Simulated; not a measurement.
# 2H-MoSe2 monolayer in a perpendicular field, part 2 of 4

What dipole does a perpendicular field induce in the 2H-MoSe2 monolayer, and does the gap follow? A positive field points along +c.

Plane-wave DFT, r2SCAN-D4, built-in PAW (the session's first sound run).

So far. Step 2 (Relaxing the slab): The lattice constant a goes from 3.320 to 3.307 Å.

**3. Single point, field 0**

A sawtooth potential applies the field, turning back in the middle of the vacuum. With the dipole correction the typed value is the field outside the slab. The induced dipole is small, so the SCF threshold is tight.

The cell differs from the one that the last finished run ended in (c 30.862 → 21.311 Å).

File input.yaml:

```yaml
crystal:
  lattice:
    - [3.307309034, 0.0, 0.0]
    - [-1.653654517, 2.8642136416, 0.0]
    - [0.0, 0.0, 21.3112499804]
  atoms:
    - { symbol: Se, position: [0.3333333333, 0.6666666667, 0.4223121595] }
    - { symbol: Mo, position: [0.0, 0.0, 0.5] }
    - { symbol: Se, position: [0.3333333333, 0.6666666667, 0.5776878405] }
kpoints:
  mp_grid: { grid: [18, 18, 1] }
  band_path:
    path: [[0, 0, 0], [0.5, 0, 0], [0.33333333, 0.33333333, 0], [0, 0, 0]]
    npoints: 16
hamiltonian:
  xc: r2scan
  dispersion: d4
scf:
  occupations: { method: fermi_dirac, width: 0.05 }
  convergence: { dr2_threshold: 1.0e-10 }
efield:
  axis: 3
  dipole_correction: true
  ramp_position: 0.97
  ramp_width: 0.06
  amplitude: 0
output:
  dos: { projected: true, e_range: [-6, 5] }
  bader: true
  write_potential: true
  write_density: true
  volumetric_format: npy
  elf: true
```

Started as:

```bash
$ dft run input.yaml --threads 4 --pin off --max-ram 6144MiB --backend cpu --events-out ev --progress --plain --runs-dir out
```

Numbers of over 12 decimals in the logs are rounded to 6 here.

What it wrote:

```text
[...]
Crystal: 3 atoms, lattice volume = 201.878 Å³
Basis set: ecut = 500 eV, 5057 PW (Γ), exchange–correlation on 100×100×640 points (64 copies of the dense FFT grid, shifted against one another)
Bands: 28, of which v1, the nominal top of the filled ones, is band 23 counted from 1 (22 counted from 0)
Symmetry: 6 space group operations
k-points: 37 of 324 (time reversal used)
[...]
SCF iter   1: F=—  HF=-15926.363589 eV  |F-HF|=—  |Δ(HF+E_count)|=         —  Δρ=6.69e-3  dr2=1.99e-1  dr2_τ=3.33e-2  ethr=1.77e-3  p=0.000 e·Å  D=1.03e-13 V/Å  ΔV_dip=-0.00 eV  dr2_dipole=1.04e-8  V_vac-E_F(+/−)=4.48/4.48 eV  ⟨swp⟩=9.2  Hψ=5103  notcnv=0
efield: sawtooth ramp at fractional position 0.9700 (set: `efield.ramp_position`, or a place that a band, a saddle search or an elastic batch's reference lends), width 0.0600; the density the first Hamiltonian is built on has a dipole p = 0.000 e·Å; the dipole correction subtracts the counter field D = 1.03e-13 V/Å, which shifts the + side's vacuum level by -0.00 eV against the − side's; the planar-averaged density in the ramp window peaks in size at 7.6e-6 e/Å³
[...]
SCF iter   2: F=—  HF=-15926.536946 eV  |F-HF|=—  |Δ(HF+E_count)|=   1.73e-1  Δρ=1.36e-2  dr2=1.26e0  dr2_τ=6.80e-2  ethr=4.34e-4  p=0.000 e·Å  D=6.81e-5 V/Å  ΔV_dip=-0.00 eV  dr2_dipole=3.21e-7  V_vac-E_F(+/−)=5.56/5.56 eV  ⟨swp⟩=4.3  Hψ=2530  notcnv=0  defer=5  recentre
[...]
SCF iter  11: F=-15926.380786 eV  HF=-15926.380786 eV  |F-HF|=2.33e-10  |Δ(HF+E_count)|=   4.25e-9  Δρ=2.93e-7  dr2=9.21e-11  dr2_τ=5.92e-12  ethr=1.00e-12  p=-0.000 e·Å  D=-1.27e-6 V/Å  ΔV_dip=0.00 eV  dr2_dipole=7.35e-12  V_vac-E_F(+/−)=4.77/4.77 eV  ⟨swp⟩=4.7  Hψ=4373  notcnv=0
SCF 1 converged in 11 iterations: F = -15926.380786 eV  dr2 = 9.21e-11
[...]
NSCF: frozen V_eff on 49 k-points
efield: sawtooth ramp at fractional position 0.9700 (kept from the solve that this one continues, or follows in the run), width 0.0600; the density the first Hamiltonian is built on has a dipole p = -0.000 e·Å; the dipole correction subtracts the counter field D = -1.27e-6 V/Å, which shifts the + side's vacuum level by +0.00 eV against the − side's; the planar-averaged density in the ramp window peaks in size at 1.3e-6 e/Å³
[...]
SCF converged after 11 iterations
Free energy (F): -15926.380786 eV
[...]
Internal energy: -15926.380786 eV  (E = F + TS)
E sigma→0 (E₀):  -15926.380786 eV
Fermi energy:    0.454948 eV
Dipole field:    D = 0.000002 V/Å  (p = 0.000003 e·Å, saw-weighted, corrected)
Work function:   Φ+ = 4.7691 eV   Φ− = 4.7692 eV
Levels:          The Fermi level and band energies are counted from a zero that moves with the ramp; work functions are not
[...]
--- Band table (eV; the first three rows and the last of 37) ---
  k-point 0: bands = [... 19 lower, -2.2448, -1.6025, -1.6025, -0.5457, 2.6941, 2.6941, 2.9440, 2.9440, ... 1 higher]
  k-point 1: bands = [... 19 lower, -2.4194, -1.6769, -1.4943, -0.5604, 2.5734, 2.7503, 2.7649, 2.8753, ... 1 higher]
  k-point 2: bands = [... 19 lower, -2.4663, -1.8766, -1.3764, -0.6206, 2.3372, 2.3433, 2.6909, 2.9507, ... 1 higher]
  k-point 36: bands = [... 19 lower, -3.9155, -3.3952, -2.5739, -0.3284, 1.2284, 2.5086, 2.9614, 4.3723, ... 1 higher]
--- Bader charges: 3 sites ---
  site symbol  charge [e]  shift [e]
     0     Se     -0.5346     0.0006
     1     Mo      1.0693     0.0011
     2     Se     -0.5347     0.0006
  estimated error of the sums over rays = 4.0e-4 e
```

Wall time 34 s (4 threads of AMD EPYC 7R43, shared host); peak memory 1 GiB.

Reading the cycles: dr2 is the Hartree energy of the density residual (eV), the measure of convergence; HF is the Harris–Foulkes estimate of the energy, which meets the free energy F at convergence.

This step gave:

- dipole along the normal: 2.64e-6 e·Å
- gap along the path: 1.557 eV
- smallest direct gap along the path: 1.557 eV
- ionisation energy, upper face: 5.552 eV
- electron affinity, upper face: 3.996 eV
- gap, the smaller of path and mesh: 1.557 eV

Running mean over a fixed 2.5 Å (it still follows the layers) of the planar mean; the ramp of the sawtooth is left out. Table of electron's electrostatic potential energy less the Fermi level by z:

z (Å), electron's electrostatic potential energy less the Fermi level (eV) and a bar from the least value:
```
      3.0        4.8 ##############################
      3.5        4.8 ##############################
      4.0        4.8 ##############################
      4.5        4.8 ##############################
      5.0        4.8 ##############################
      5.5        4.8 ##############################
      6.0        4.7 ##############################
      6.5        4.6 ##############################
      7.0        4.0 ############################
      7.5        2.3 #########################
      8.0        0.4 #####################
      8.5       -1.7 #################
      9.0       -4.3 ############
      9.5       -7.9 #####
     10.0      -10.0 #
     10.5      -10.3 
     11.0      -10.2 
     11.5       -9.4 ##
     12.0       -6.6 #######
     12.5       -3.1 ##############
     13.0       -0.9 ###################
     13.5        1.1 #######################
     14.0        3.0 ###########################
     14.5        4.3 #############################
     15.0        4.7 ##############################
     15.5        4.7 ##############################
     16.0        4.8 ##############################
     16.5        4.8 ##############################
     17.0        4.8 ##############################
     17.5        4.8 ##############################
     18.0        4.8 ##############################
```

The density of states has structure finer than the step of the table below, so its rows give means over 0.25 eV, whole bins alone (the curve runs from -6 to 2.77 eV). Peaks (eV: height): -5.700: 6.01, -4.790: 9.26, -3.930: 6.29, -2.550: 6.03, -1.530: 4.54, 1.250: 24.2, 1.550: 7.66.

Table of density of states by energy, zero at the Fermi level of the run, which the smearing sets inside the gap; means over each step:

energy (eV), density of states (states/eV a cell) and a bar:
```
    -5.75        4.4 #####################
    -5.50        1.4 #######
    -5.25        0.8 ####
    -5.00        0.7 ###
    -4.75        5.1 ########################
    -4.50        2.4 ############
    -4.25        1.2 ######
    -4.00        3.9 ###################
    -3.75        3.3 ################
    -3.50        1.8 #########
    -3.25        1.5 #######
    -3.00        2.1 ##########
    -2.75        3.5 #################
    -2.50        3.9 ###################
    -2.25        2.3 ###########
    -2.00        2.1 ##########
    -1.75        2.3 ###########
    -1.50        3.2 ###############
    -1.25        2.5 ############
    -1.00        1.6 ########
    -0.75        0.2 #
    -0.50        0.0 
    -0.25        0.0 
     0.00        0.0 
     0.25        0.0 
     0.50        0.0 
     0.75        0.1 #
     1.00        1.6 #######
     1.25        6.2 ##############################
     1.50        3.7 ##################
     1.75        4.2 ####################
     2.00        3.3 ################
     2.25        3.0 ##############
     2.50        1.7 ########
```

Projected DOS per atom over height of the atomic layer and energy from the Fermi level. Layers: Se Mo Se from below.

Values in states/eV, 22 rows by 3 columns, each cell a mean:
```
0.36 0.69 0.36
0.69 1.55 0.69
0.72 2.37 0.72
0.62 2.84 0.62
0.34 1.57 0.34
0.00 0.02 0.00
0.00 0.00 0.00
0.00 0.00 0.00
0.00 0.01 0.00
0.18 1.06 0.18
0.44 2.05 0.44
0.77 0.67 0.77
0.83 0.58 0.83
1.39 1.21 1.39
0.65 0.89 0.65
0.48 0.72 0.48
1.09 1.32 1.09
0.59 0.57 0.59
1.41 1.21 1.41
0.40 0.33 0.40
0.40 0.31 0.40
1.32 1.37 1.32
```
Columns: height of the atomic layer (Å) from 9 to 12.3; rows upwards: energy from the Fermi level (eV) from -5.96 to 2.77.

Electronic bands along the path, in eV, zero at the Fermi level of the run, which the smearing sets inside the gap:

```
  point  band 20  band 21  band 22  band 23  band 24  band 25  band 26  band 27
      Γ    -2.70    -2.06    -2.06    -1.00     2.24     2.24     2.49     2.49
halfway    -3.04    -2.34    -2.19    -1.57     1.24     1.61     2.02     3.08
      M    -3.74    -2.78    -1.57    -1.50     1.23     1.68     3.09     3.50
halfway    -3.92    -3.18    -2.79    -1.06     1.16     1.98     2.54     3.53
      K    -4.37    -3.85    -3.03    -0.78     0.77     2.05     2.51     3.92
halfway    -3.86    -2.63    -1.87    -1.54     1.03     1.57     1.77     3.34
      Γ    -2.70    -2.06    -2.06    -1.00     2.24     2.24     2.49     2.49
```

Electrostatic potential energy in the ca plane at fractional y = 0.667, with atoms of Se within 0.2 Å of it. With pseudopotentials it is smooth inside the atoms' cores, unlike the true potential.

Values in eV, 5 rows by 16 columns, each cell a mean:
```
  5   5   5   5   5   5   4   1  -9  -9   1   4   5   5   5   5
  5   5   5   5   5   5   1  -5  -5  -5  -5   1   5   5   5   5
  5   5   5   5   5   5  -9 -15  -5  -5 -15  -9   5   5   5   5
  5   5   5   5   5   5 -10 -11  -6  -6 -11 -10   5   5   5   5
  5   5   5   5   5   5  -3 -12  -4  -4 -12  -3   5   5   5   5
```
Columns run along c (16.0 Å, from fractional 0.09 to 0.84 of the cell; values clipped at the 3rd and 97th percentile), rows up along a (3.3 Å). Atoms in or near the plane, at fractional coordinates: Se at (0.42, 0.33), Se at (0.58, 0.33).

ELF in the ca plane at fractional y = 0.667, with atoms of Se within 0.2 Å of it. It is the smooth field of the valence electrons, not physical close to the nuclei.

Ten even steps from '0' (0.00) to '9' (0.89), each cell a mean:
```
00000000000000000123431232124332100000000000
00000000000000000012221233112210000000000000
00000000000000013456653222246665320000000000
00000000000000257888886312578888864100000000
00000000000002579997577423676589986310000000
00000000000013689984257523673269997420000000
00000000000003589995367523674379997410000000
00000000000001468998787422687789985200000000
00000000000000135777775222367777642000000000
```
Columns run along c (16.0 Å, from fractional 0.09 to 0.84 of the cell), rows up along a (3.3 Å). Atoms in or near the plane, at fractional coordinates: Se at (0.42, 0.33), Se at (0.58, 0.33).

Valence density in the ca plane at fractional y = 0.667, with atoms of Se within 0.2 Å of it. It is the smooth field of the valence electrons, not physical close to the nuclei.

Ten steps, logarithmic in the rise over the least value, from '0' (0 e/Å³) to '9' (29 e/Å³), each cell a mean:
```
00000000000000000000111222111100000000000000
00000000000000000000111222111000000000000000
00000000000000000011111121111110000000000000
00000000000000000123322111123321000000000000
00000000000000000246752111236752100000000000
00000000000000001259962111248973100000000000
00000000000000000248962111248963100000000000
00000000000000000124532111124532100000000000
00000000000000000012221111112211000000000000
```
Columns run along c (16.0 Å, from fractional 0.09 to 0.84 of the cell), rows up along a (3.3 Å). Atoms in or near the plane, at fractional coordinates: Se at (0.42, 0.33), Se at (0.58, 0.33).

The gap is 1.56 eV, with the valence edge 5.55 eV and the conduction edge 4.00 eV under the upper vacuum level.

**4. Atoms held, field 0.1 V/Å**

Changes to input.yaml since step 3:

```diff
@@ -25,6 +25,4 @@
   ramp_width: 0.06
-  amplitude: 0
+  amplitude: 0.1
 output:
-  dos: { projected: true, e_range: [-6, 5] }
-  bader: true
   write_potential: true
@@ -32,2 +30 @@
   volumetric_format: npy
-  elf: true
```

What it wrote:

```text
[...]
Crystal: 3 atoms, lattice volume = 201.878 Å³
Basis set: ecut = 500 eV, 5057 PW (Γ), exchange–correlation on 100×100×640 points (64 copies of the dense FFT grid, shifted against one another)
Bands: 28, of which v1, the nominal top of the filled ones, is band 23 counted from 1 (22 counted from 0)
Symmetry: 6 space group operations
k-points: 37 of 324 (time reversal used)
[...]
k-point 0: bands = [... 19 lower, -2.2454, -1.6029, -1.6029, -0.5461, 2.6935, 2.6935, 2.9437, 2.9437, ... 1 higher]
  k-point 1: bands = [... 19 lower, -2.4199, -1.6774, -1.4948, -0.5607, 2.5727, 2.7500, 2.7642, 2.8752, ... 1 higher]
  k-point 2: bands = [... 19 lower, -2.4668, -1.8770, -1.3770, -0.6208, 2.3308, 2.3486, 2.6903, 2.9504, ... 1 higher]
  k-point 36: bands = [... 19 lower, -3.9161, -3.3956, -2.5742, -0.3288, 1.2280, 2.5082, 2.9609, 4.3718, ... 1 higher]
[key lines of the parts left out:]
SCF converged after 13 iterations
Free energy (F): -15926.382222 eV
Fermi energy:    0.454503 eV
Dipole field:    D = 0.025755 V/Å  (p = 0.028733 e·Å, saw-weighted, corrected)
```

Run time: 28 s. Hardware: 4 threads; peak memory 1 GiB; 1.8 min of CPU time.

The dipole is 0.0287 e·Å, and the gap 1.557 eV.

**5. Single point, field -0.1 V/Å**

Changes to input.yaml since step 4:

```diff
@@ -25,3 +25,3 @@
   ramp_width: 0.06
-  amplitude: 0.1
+  amplitude: -0.1
 output:
```

What it wrote:

```text
[...]
Crystal: 3 atoms, lattice volume = 201.878 Å³
Basis set: ecut = 500 eV, 5057 PW (Γ), exchange–correlation on 100×100×640 points (64 copies of the dense FFT grid, shifted against one another)
Bands: 28, of which v1, the nominal top of the filled ones, is band 23 counted from 1 (22 counted from 0)
Symmetry: 6 space group operations
k-points: 37 of 324 (time reversal used)
[...]
k-point 0: bands = [... 19 lower, -2.2454, -1.6029, -1.6029, -0.5461, 2.6935, 2.6935, 2.9437, 2.9437, ... 1 higher]
  k-point 1: bands = [... 19 lower, -2.4199, -1.6774, -1.4948, -0.5607, 2.5727, 2.7500, 2.7642, 2.8752, ... 1 higher]
  k-point 2: bands = [... 19 lower, -2.4668, -1.8770, -1.3770, -0.6208, 2.3308, 2.3486, 2.6903, 2.9504, ... 1 higher]
  k-point 36: bands = [... 19 lower, -3.9161, -3.3956, -2.5742, -0.3288, 1.2280, 2.5082, 2.9609, 4.3718, ... 1 higher]
[key lines of the parts left out:]
SCF converged after 13 iterations
Free energy (F): -15926.382222 eV
Fermi energy:    0.454503 eV
Dipole field:    D = -0.025755 V/Å  (p = -0.028733 e·Å, saw-weighted, corrected)
```

Elapsed: 30 s, on 4 threads; peak memory 0.98 GiB.

The dipole is -0.0287 e·Å, and the gap 1.557 eV.

**6. Single point, field 0.5 V/Å**

Changes to input.yaml since step 5:

```diff
@@ -25,3 +25,3 @@
   ramp_width: 0.06
-  amplitude: -0.1
+  amplitude: 0.5
 output:
```

What it wrote:

```text
[...]
Crystal: 3 atoms, lattice volume = 201.878 Å³
Basis set: ecut = 500 eV, 5057 PW (Γ), exchange–correlation on 100×100×640 points (64 copies of the dense FFT grid, shifted against one another)
Bands: 28, of which v1, the nominal top of the filled ones, is band 23 counted from 1 (22 counted from 0)
Symmetry: 6 space group operations
k-points: 37 of 324 (time reversal used)
[...]
k-point 0: bands = [... 19 lower, -2.2598, -1.6137, -1.6137, -0.5545, 2.6794, 2.6794, 2.9367, 2.9367, ... 1 higher]
  k-point 1: bands = [... 19 lower, -2.4328, -1.6881, -1.5074, -0.5687, 2.5548, 2.7428, 2.7462, 2.8721, ... 1 higher]
  k-point 2: bands = [... 19 lower, -2.4780, -1.8876, -1.3916, -0.6278, 2.2830, 2.3692, 2.6766, 2.9430, ... 1 higher]
  k-point 36: bands = [... 19 lower, -3.9292, -3.4049, -2.5821, -0.3398, 1.2172, 2.4970, 2.9494, 4.3607, ... 1 higher]
[key lines of the parts left out:]
SCF converged after 12 iterations
Free energy (F): -15926.416714 eV
Fermi energy:    0.443622 eV
Dipole field:    D = 0.128895 V/Å  (p = 0.143802 e·Å, saw-weighted, corrected)
```

Elapsed: 30 s, on 4 threads; peak memory 1 GiB.

The dipole is 0.144 e·Å, and the gap 1.557 eV.

**7. Atoms held, field -0.3 V/Å**

Changes to input.yaml since step 6:

```diff
@@ -25,4 +25,6 @@
   ramp_width: 0.06
-  amplitude: 0.5
+  amplitude: -0.3
 output:
+  dos: { projected: true, e_range: [-6, 5] }
+  bader: true
   write_potential: true
@@ -30 +32,2 @@
   volumetric_format: npy
+  elf: true
```

What it wrote:

```text
[...]
Crystal: 3 atoms, lattice volume = 201.878 Å³
Basis set: ecut = 500 eV, 5057 PW (Γ), exchange–correlation on 100×100×640 points (64 copies of the dense FFT grid, shifted against one another)
Bands: 28, of which v1, the nominal top of the filled ones, is band 23 counted from 1 (22 counted from 0)
Symmetry: 6 space group operations
k-points: 37 of 324 (time reversal used)
[...]
k-point 2: bands = [... 19 lower, -2.4705, -1.8805, -1.3819, -0.6231, 2.3098, 2.3609, 2.6858, 2.9480, ... 1 higher]
  k-point 36: bands = [... 19 lower, -3.9204, -3.3987, -2.5768, -0.3324, 1.2244, 2.5045, 2.9571, 4.3682, ... 1 higher]
--- Bader charges: 3 sites ---
  site symbol  charge [e]  shift [e]
     0     Se     -0.5193     0.0006
     1     Mo      1.0692     0.0011
     2     Se     -0.5499     0.0006
  estimated error of the sums over rays = 4.3e-4 e
[key lines of the parts left out:]
SCF converged after 13 iterations
Free energy (F): -15926.393715 eV
Fermi energy:    0.450910 eV
Dipole field:    D = -0.077278 V/Å  (p = -0.086215 e·Å, saw-weighted, corrected)
```

The job ended after 38 s (4 threads; peak memory 1 GiB; 2.4 min of CPU time).

The dipole is -0.0862 e·Å, and the gap 1.557 eV.

(Continued in part 3 of 4.)

[Logs are printed without paths, hosts, clocks, repeated set-up lines and the standing remarks that a program may print on its own settings, such as how far it seeks lower states.]

[Hosts, paths, dates, database ids (printed as entryN), source tags and the programs' standing remarks are cut or masked in the printed files.]

[Maps of the electrostatic potential energy from the program leave out the sawtooth potential of an applied field or a dipole correction, so their vacuum need not be flat; planar profiles and work functions include it.]
